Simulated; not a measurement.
# TaC/AlN/NbN: conductance against the thickness of the layer, part 3 of 7

How fast does the current through TaC/AlN/NbN fall with each added layer? The lower electrode is TaC rock salt(001), the upper one NbN rock salt(001); the barrier is AlN zinc blende(001) (Al and Al faces). In the first transport cell, after relaxation, the nearest pair of electrode and barrier is C–Al at 2.80 Å, at a slant, at the lower face and N–Al at 3.28 Å, at a slant, at the upper one. All share a net of side 3.168 Å, which strains the lower electrode by +0.0 %, the upper one by +1.4 % and the barrier by +1.8 %, against typed lattice constants near PBE's. The first steps treat the bulk electrodes alone.

PBE DFT, plane waves, PAW files (the session's first sound run).

So far. Step 4 (Relaxation): The largest force component on a free atom ends at 0.012 eV/Å. At one or more of this run's solves the program warned of density in the dipole ramp over its bound, where dipole, forces and levels can be off.

## Step 5: Transmission over a wide range of energy

This step: PBE DFT, plane waves, PAW files; ballistic transmission by layer matching between semi-infinite leads.

System of this step: TaC/AlN/NbN. The cell holds 57 atoms: 12 C, 12 Ta, 5 Al, 16 N and 12 Nb. Cell: a = 3.168 Å, b = 3.168 Å, c = 76.744 Å, α = 90.0°, β = 90.0°, γ = 90.0°. Regions: left electrode, 24 atoms (12 C and 12 Ta); barrier, 9 atoms (5 Al and 4 N); right electrode, 24 atoms (12 N and 12 Nb). Vacuum lies along c.

The relaxed core is set between ideal electrode layers (this cell holds 9 atomic planes between the electrodes; where that differs from the relaxed slab, whole periods were copied in or cut out without a new relaxation), which the solver continues as semi-infinite leads. A wide energy window on a coarse mesh (10×10) shows where the Fermi level lies against the barrier's bands; the projected density of states shows how far the metals' states reach in.

Contents of input.yaml:

```yaml
crystal:
  lattice:
    - [3.168, 0.0, 0.0]
    - [0.0, 3.168, 0.0]
    - [0.0, 0.0, 76.7438187843]
  atoms:
    - { symbol: C, position: [0.5, 0.5, 0.0912125577] }
    - { symbol: Ta, position: [0.0, 0.0, 0.0912125577] }
    - { symbol: C, position: [0.0, 0.0, 0.1203897373] }
    - { symbol: Ta, position: [0.5, 0.5, 0.1203897373] }
    - { symbol: C, position: [0.5, 0.5, 0.1495669168] }
    - { symbol: Ta, position: [0.0, 0.0, 0.1495669168] }
    - { symbol: C, position: [0.0, 0.0, 0.1787440964] }
    - { symbol: Ta, position: [0.5, 0.5, 0.1787440964] }
    - { symbol: C, position: [0.5, 0.5, 0.2079212759] }
    - { symbol: Ta, position: [0.0, 0.0, 0.2079212759] }
    - { symbol: C, position: [0.0, 0.0, 0.2370984555] }
    - { symbol: Ta, position: [0.5, 0.5, 0.2370984555] }
    - { symbol: C, position: [0.5, 0.5, 0.266275635] }
    - { symbol: Ta, position: [0.0, 0.0, 0.266275635] }
    - { symbol: C, position: [0.0, 0.0, 0.2954528146] }
    - { symbol: Ta, position: [0.5, 0.5, 0.2954528146] }
    - { symbol: C, position: [0.5, 0.5, 0.3246299942] }
    - { symbol: Ta, position: [0.0, 0.0, 0.3246299942] }
    - { symbol: C, position: [0.0, 0.0, 0.3538071737] }
    - { symbol: Ta, position: [0.5, 0.5, 0.3538071737] }
    - { symbol: C, position: [0.5, 0.5, 0.3829843533] }
    - { symbol: Ta, position: [0.0, 0.0, 0.3829843533] }
    - { symbol: C, position: [0.0, 0.0, 0.412962453] }
    - { symbol: Ta, position: [0.5, 0.5, 0.4113562838] }
    - { symbol: Al, position: [0.5, 0.0, 0.4430164812] }
    - { symbol: "N", position: [0.0, 0.0, 0.4572252338] }
    - { symbol: Al, position: [0.0, 0.5, 0.4710905871] }
    - { symbol: "N", position: [0.5, 0.5, 0.4852782648] }
    - { symbol: Al, position: [0.5, 0.0, 0.499245683] }
    - { symbol: "N", position: [0.0, 0.0, 0.5134030552] }
    - { symbol: Al, position: [0.0, 0.5, 0.5273674292] }
    - { symbol: "N", position: [0.5, 0.5, 0.541522343] }
    - { symbol: Al, position: [0.5, 0.0, 0.5560683076] }
    - { symbol: "N", position: [0.0, 0.0, 0.5934573719] }
    - { symbol: Nb, position: [0.5, 0.5, 0.593590974] }
    - { symbol: "N", position: [0.5, 0.5, 0.6217784046] }
    - { symbol: Nb, position: [0.0, 0.0, 0.6217784046] }
    - { symbol: "N", position: [0.0, 0.0, 0.6504793083] }
    - { symbol: Nb, position: [0.5, 0.5, 0.6504793083] }
    - { symbol: "N", position: [0.5, 0.5, 0.6791802121] }
    - { symbol: Nb, position: [0.0, 0.0, 0.6791802121] }
    - { symbol: "N", position: [0.0, 0.0, 0.7078811159] }
    - { symbol: Nb, position: [0.5, 0.5, 0.7078811159] }
    - { symbol: "N", position: [0.5, 0.5, 0.7365820197] }
    - { symbol: Nb, position: [0.0, 0.0, 0.7365820197] }
    - { symbol: "N", position: [0.0, 0.0, 0.7652829234] }
    - { symbol: Nb, position: [0.5, 0.5, 0.7652829234] }
    - { symbol: "N", position: [0.5, 0.5, 0.7939838272] }
    - { symbol: Nb, position: [0.0, 0.0, 0.7939838272] }
    - { symbol: "N", position: [0.0, 0.0, 0.822684731] }
    - { symbol: Nb, position: [0.5, 0.5, 0.822684731] }
    - { symbol: "N", position: [0.5, 0.5, 0.8513856347] }
    - { symbol: Nb, position: [0.0, 0.0, 0.8513856347] }
    - { symbol: "N", position: [0.0, 0.0, 0.8800865385] }
    - { symbol: Nb, position: [0.5, 0.5, 0.8800865385] }
    - { symbol: "N", position: [0.5, 0.5, 0.9087874423] }
    - { symbol: Nb, position: [0.0, 0.0, 0.9087874423] }
kpoints:
  mp_grid: { grid: [8, 8, 1] }
scf:
  occupations: { method: fermi_dirac, width: 0.1 }
  max_iter: 150
hamiltonian:
  xc: pbe
output:
  transmission:
    kmesh: [10, 10]
    e_range: [-2.5, 2.5]
    de: 0.1
    leads: [[10, 12], [45, 47]]
  dos: { projected: true, e_range: [-6, 5], de: 0.05 }
  write_potential: true
  write_density: true
  volumetric_format: npy
  elf: true
```

Launch:

```console
dft run input.yaml --threads 4 --pin off --max-ram 12288MiB --backend cpu --events-out ev --progress --plain --runs-dir out
```

Numbers of over 12 decimals in the logs are rounded to 6 here.

Log:

```text
[...]
Crystal: 57 atoms, lattice volume = 770.218 Å³
Basis set: ecut = 420 eV, 15153 PW (Γ)
Bands: 285, of which v1, the nominal top of the filled ones, is band 228 counted from 1 (227 counted from 0)
Symmetry: 4 space group operations
[...]
k-points: 25 of 64
[...]
SCF iter   1: F=—  HF=-185700.620777 eV  |F-HF|=—  |Δ(HF+E_count)|=         —  Δρ=6.53e-3  dr2=5.36e1  ethr=1.77e-3  ⟨swp⟩=7.6  Hψ=32838  notcnv=0  defer=13
[...]
SCF iter  11: F=-185700.424811 eV  HF=-185700.424812 eV  |F-HF|=3.15e-8  |Δ(HF+E_count)|=   1.40e-8  Δρ=9.43e-7  dr2=4.15e-8  ethr=2.20e-11  ⟨swp⟩=2.1  Hψ=11632  notcnv=0
SCF 1 converged in 11 iterations: F = -185700.424811 eV  dr2 = 4.15e-8
[...]
transmission: 260 of 2592 steps passed
transmission: 520 of 2592 steps passed
[...]
transmission: 2592 of 2592 steps passed
WARN: The output density's exchange-correlation potential varies sharply where the density is thin. Do not read a vacuum level from v_tot or v_xc, or from such a field of the output density. On a cell that repeats whose density bears no net charge and no dipole along the vacuum's axis use v_es (v_loc + v_h of the components); under efield.dipole_correction with no amplitude use v_es + v_field, which holds any externa [...]
SCF converged after 11 iterations
Free energy (F): -185700.424811 eV
[...]
Internal energy: -185699.653318 eV  (E = F + TS)
E sigma→0 (E₀):  -185700.039065 eV
Entropy (-TS):   -0.771494 eV (-13.535 meV/atom)
Fermi energy:    14.228825 eV
[...]
--- Band table (eV; the first three rows and the last of 25) ---
  k-point 0: bands = [... 224 lower, 12.4958, 12.5878, 12.5904, 12.6647, 12.7063, 12.7986, 12.8021, 12.8167, ... 53 higher]
  k-point 1: bands = [... 224 lower, 12.7058, 12.7748, 12.8589, 12.9201, 12.9482, 12.9506, 13.0239, 13.1209, ... 53 higher]
  k-point 2: bands = [... 224 lower, 13.6522, 13.6694, 13.7074, 13.7312, 13.7884, 13.8248, 13.9381, 13.9537, ... 53 higher]
  k-point 24: bands = [... 224 lower, 13.5575, 13.6554, 13.6584, 13.7095, 13.7391, 13.8843, 14.3473, 14.3968, ... 53 higher]
--- Transmission ---
  basis      : 89 plane waves across, 72 finite elements along
  points     : 36, standing for a mesh of 10 x 10
  energies   : 51 from -2.500000 to 2.500000 eV about the Fermi level, 0.100000 eV apart; the leads are filled to 0.000000 eV, and channels, transmission and decay are at 0.000000 eV
  crystal 0  : C1Ta1, at the sites [10, 12], period 2.2392 Å, over 24.63 Å; its Hamiltonian steps by up to 10.8 meV
    offset         : up to 0.0000 Å between an atom of the period and one for which it stands
    channels       : 1.120000e0 a spin
    conductance    : none, the energies end too early or step too widely for 300 K: set another output.transmission.e_range or a lower de, or, where they end at an eighth of basis.ecutwfc, a higher one
    slowest decay  : 0.0286 /Å at (0.1000, 0.1000)
  crystal 1  : N1Nb1, at the sites [45, 47], period 2.2026 Å, over 24.23 Å; its Hamiltonian steps by up to 8.1 meV
[...]
channels       : 2.060000e0 a spin
[...]
slowest decay  : 0.0473 /Å at (0.2000, 0.2000)
  junction   : crystal 0 to crystal 1, 18.62 to 56.93 Å
    transmission   : 2.242397e-3 a spin
[...]
```

Run time: 14 min. Hardware: 4 threads of Arm Neoverse V1, shared host; peak memory 7.9 GiB; 55 min of CPU time.

Numbers from this step:

```
free energy                                         : -185700.4248 eV
Fermi energy                                        : 14.23 eV
level to which the leads are filled                 : 0 eV from the Fermi level
transmission at the Fermi level (a spin, zone mean) : 0.002242
channels of the lower lead                          : 1.12
channels of the upper lead                          : 2.06
potential step in the lower lead                    : 10.8 meV
potential step in the upper lead                    : 8.1 meV
```

One spin. Table of transmission, zone mean by energy, zero at the Fermi level:

```csv
energy (eV),"transmission, zone mean"
-2.50,9.0e-4
-2.30,2.8e-4
-2.00,6.0e-5
-1.80,1.4e-4
-1.50,0.00110
-1.30,0.00883
-1.10,0.00125
-0.80,2.0e-4
-0.60,7.2e-4
-0.40,0.00425
-0.10,0.00801
0.00,0.00224
0.10,9.2e-4
0.40,0.00104
0.60,0.00220
0.80,0.00255
1.10,0.00140
1.30,0.00242
1.50,0.00620
1.80,0.0241
2.00,0.0418
2.30,0.0681
2.50,0.149
```

One spin. Open channels, zone mean against energy, zero at the Fermi level:

```csv
energy (eV),lower lead,upper lead
-2.50,0.48,0.67
-2.40,0.48,0.71
-2.20,0.4,0.83
-2.10,0.36,0.83
-2.00,0.32,0.99
-1.80,0.46,1.21
-1.70,0.58,1.2
-1.60,0.58,1.24
-1.40,0.58,1.28
-1.30,0.95,1.24
-1.10,0.95,1.4
-1.00,0.95,1.64
-0.90,0.91,1.64
-0.70,0.91,1.6
-0.60,0.91,1.84
-0.50,1.08,1.8
-0.30,1.24,1.64
-0.20,1.24,1.73
-0.10,1.08,1.97
0.00,1.12,2.06
0.10,1.24,2.06
0.20,1.24,2.1
0.30,1.24,2.14
0.50,1.56,1.98
0.60,1.74,2.5
0.70,1.74,2.26
0.90,1.58,2.74
1.00,1.5,2.7
1.10,1.54,2.54
1.30,2.02,2.5
1.40,1.98,3.1
1.60,1.9,2.39
1.70,1.98,2.51
1.80,2.02,2.55
2.00,2.14,1.87
2.10,2.42,1.63
2.20,2.54,1.75
2.40,2.46,1.71
2.50,2.35,1.79
```

Transmission over k1 and k2. At 0.0000 eV from the Fermi level; zeros and values more than six decades under the largest are shown at that floor.

log10 of the mean of each cell; the least values stand at a floor. Values, 10 rows by 10 columns:
```
-2.8 -1.4 -2.7 -3.9 -4.8 -7.4 -4.8 -3.9 -2.7 -1.4
-3.0 -2.2 -5.1 -5.8 -5.0 -7.4 -5.0 -5.8 -5.1 -2.2
-3.2 -3.4 -5.9 -7.4 -7.4 -5.0 -7.4 -7.4 -5.9 -3.4
-7.4 -3.4 -7.0 -7.4 -7.4 -7.4 -7.4 -7.4 -7.0 -3.4
-7.4 -7.4 -7.4 -4.3 -7.4 -7.4 -7.4 -4.3 -7.4 -7.4
-7.4 -3.4 -7.0 -7.4 -7.4 -7.4 -7.4 -7.4 -7.0 -3.4
-3.2 -3.4 -5.9 -7.4 -7.4 -5.0 -7.4 -7.4 -5.9 -3.4
-3.0 -2.2 -5.1 -5.8 -5.0 -7.4 -5.0 -5.8 -5.1 -2.2
-2.8 -1.4 -2.7 -3.9 -4.8 -7.4 -4.8 -3.9 -2.7 -1.4
-4.9 -3.4 -3.1 -3.4 -7.4 -7.4 -7.4 -3.4 -3.1 -3.4
```
Columns: k1 (b1) from -0.5 to 0.4; rows upwards: k2 (b2) from -0.5 to 0.4.

Open channels of the lower lead over k1 and k2. At 0.0000 eV from the Fermi level.

Ten even steps from '0' (0.00) to '9' (2.00):
```
9995505599
9955595559
9555090555
0550050055
0099595990
0550050055
9555090555
9955595559
9995505599
9999000999
```
Columns: k1 (b1) from -0.5 to 0.4; rows upwards: k2 (b2) from -0.5 to 0.4.

Open channels of the upper lead over k1 and k2. At 0.0000 eV from the Fermi level.

Ten even steps from '0' (0.00) to '9' (4.00):
```
5555777555
5557525755
5570555075
5755555557
0725595527
5755555557
5570555075
5557525755
5555777555
5555505555
```
Columns: k1 (b1) from -0.5 to 0.4; rows upwards: k2 (b2) from -0.5 to 0.4.

Projected DOS an atom over height of the atomic layer and energy from the Fermi level. Layers: TaC TaC TaC TaC TaC TaC TaC TaC TaC TaC TaC TaC Al N Al N Al N Al N Al NbN NbN NbN NbN NbN NbN NbN NbN NbN NbN NbN NbN; projections on atoms miss part of the total, and the computed bands can run out at the top of the range; a column is the mean of 3 neighbouring layers, the last of those left over.

Ten even steps from '0' (0.01 states/eV) to '9' (1.67 states/eV), each cell a mean:
```
33330017666
33330016767
22220015556
32220014334
22220013334
22220013333
11111013333
11111012222
11110012222
11110012111
01110001111
00000001111
11001400110
21124820000
21123730000
32223530000
43342521001
54562333113
78872233223
69952224334
12221115555
21122117998
```
Columns: height of the atomic layer (Å) from 9.24 to 67.5 (not evenly spaced); rows upwards: energy from the Fermi level (eV) from -6 to 2.1.

Electrostatic potential energy in the ca plane at fractional y = 0.000, with atoms of Ta and C and Al and N and Nb within 0.2 Å of it. With pseudopotentials it is smooth inside the atoms' cores, unlike the true potential.

Values in eV, 5 rows by 16 columns, each cell a mean:
```
 12  -2 -11  15  13  10  16   8 -18  -5 -49  -1 -21   3 -39 -24
  2   2  15  16   7  -1  11  16  13  11   0  11  12  13   2   6
  2   3  14  17   4   5   8  15  13  14  11  14  13  14  12  13
  4   2  12  16   9   0  13  15   9   7 -14   9   8  12  -9  -1
 14  -7 -23  15  14  13  17   3 -32 -10 -57  -5 -35  -1 -47 -31
```
Columns run along c (16.0 Å, from fractional 0.49 to 0.70 of the cell; values clipped at the 3rd and 97th percentile), rows up along a (3.2 Å). Atoms in or near the plane, at fractional coordinates: Al at (0.50, 0.50), N at (0.51, 0.00), Al at (0.56, 0.50), N at (0.59, 0.00), Nb at (0.62, 0.00), N at (0.65, 0.00), Nb at (0.68, 0.00).

ELF in the ca plane at fractional y = 0.000, with atoms of Ta and C and Al and N and Nb within 0.2 Å of it. It is the smooth field of the valence electrons, not physical close to the nuclei.

Ten even steps from '0' (0.02) to '9' (0.87), each cell a mean:
```
46627745853755734854773115984786200027984786
76326888741477414788874224999873000115999863
11123566431111113566655400377520001100477520
22212233211222222233346401002100001000012100
11112344321111122344445400034210001000044200
43125788631244214678764312799751001102898741
77526877842777624887874125998885100027998885
04737713854722734731574115971597300027961697
```
Columns run along c (16.0 Å, from fractional 0.32 to 0.53 of the cell), rows up along a (3.2 Å). Atoms in or near the plane, at fractional coordinates: Ta at (0.32, 0.00), C at (0.35, 0.00), Ta at (0.38, 0.00), C at (0.41, 0.00), Al at (0.44, 0.50), N at (0.46, 0.00), Al at (0.50, 0.50), N at (0.51, 0.00).

Valence density in the ca plane at fractional y = 0.000, with atoms of Ta and C and Al and N and Nb within 0.2 Å of it. It is the smooth field of the valence electrons, not physical close to the nuclei.

Ten even steps from '0' (0.0 e/Å³) to '9' (4.3 e/Å³), each cell a mean:
```
00000000000000000499941123321279961123321159
00000000000000000145410012110135520012210024
00000000000000000001000000000001000000000000
00000000000000000000000000000000000000000000
00000000000000000000000000000000000000000000
00000000000000000012100011100012210001100012
00000000000000000279721123210158841112311148
00000000000000000598951133321389972123321279
```
Columns run along c (16.0 Å, from fractional 0.00 to 0.21 of the cell), rows up along a (3.2 Å). Atoms in or near the plane, at fractional coordinates: Ta at (0.09, 0.00), C at (0.12, 0.00), Ta at (0.15, 0.00), C at (0.18, 0.00), Ta at (0.21, 0.00).

At the Fermi level the transmission is 0.0022, as a zone mean for one spin on this coarse mesh. At the Fermi level the layers of this cell's barrier hold from 0.0059 to 0.62 states an eV and atom. In the worse lead the potential repeats within 11 meV, which the program lets pass.

[end of part 3 of 7]

[Logs are printed without paths, hosts, clocks, repeated set-up lines and the standing remarks that a program may print on its own settings, such as how far it seeks lower states.]

[Hosts, paths, dates, database ids (printed as entryN), source tags and the programs' standing remarks are cut or masked in the printed files.]
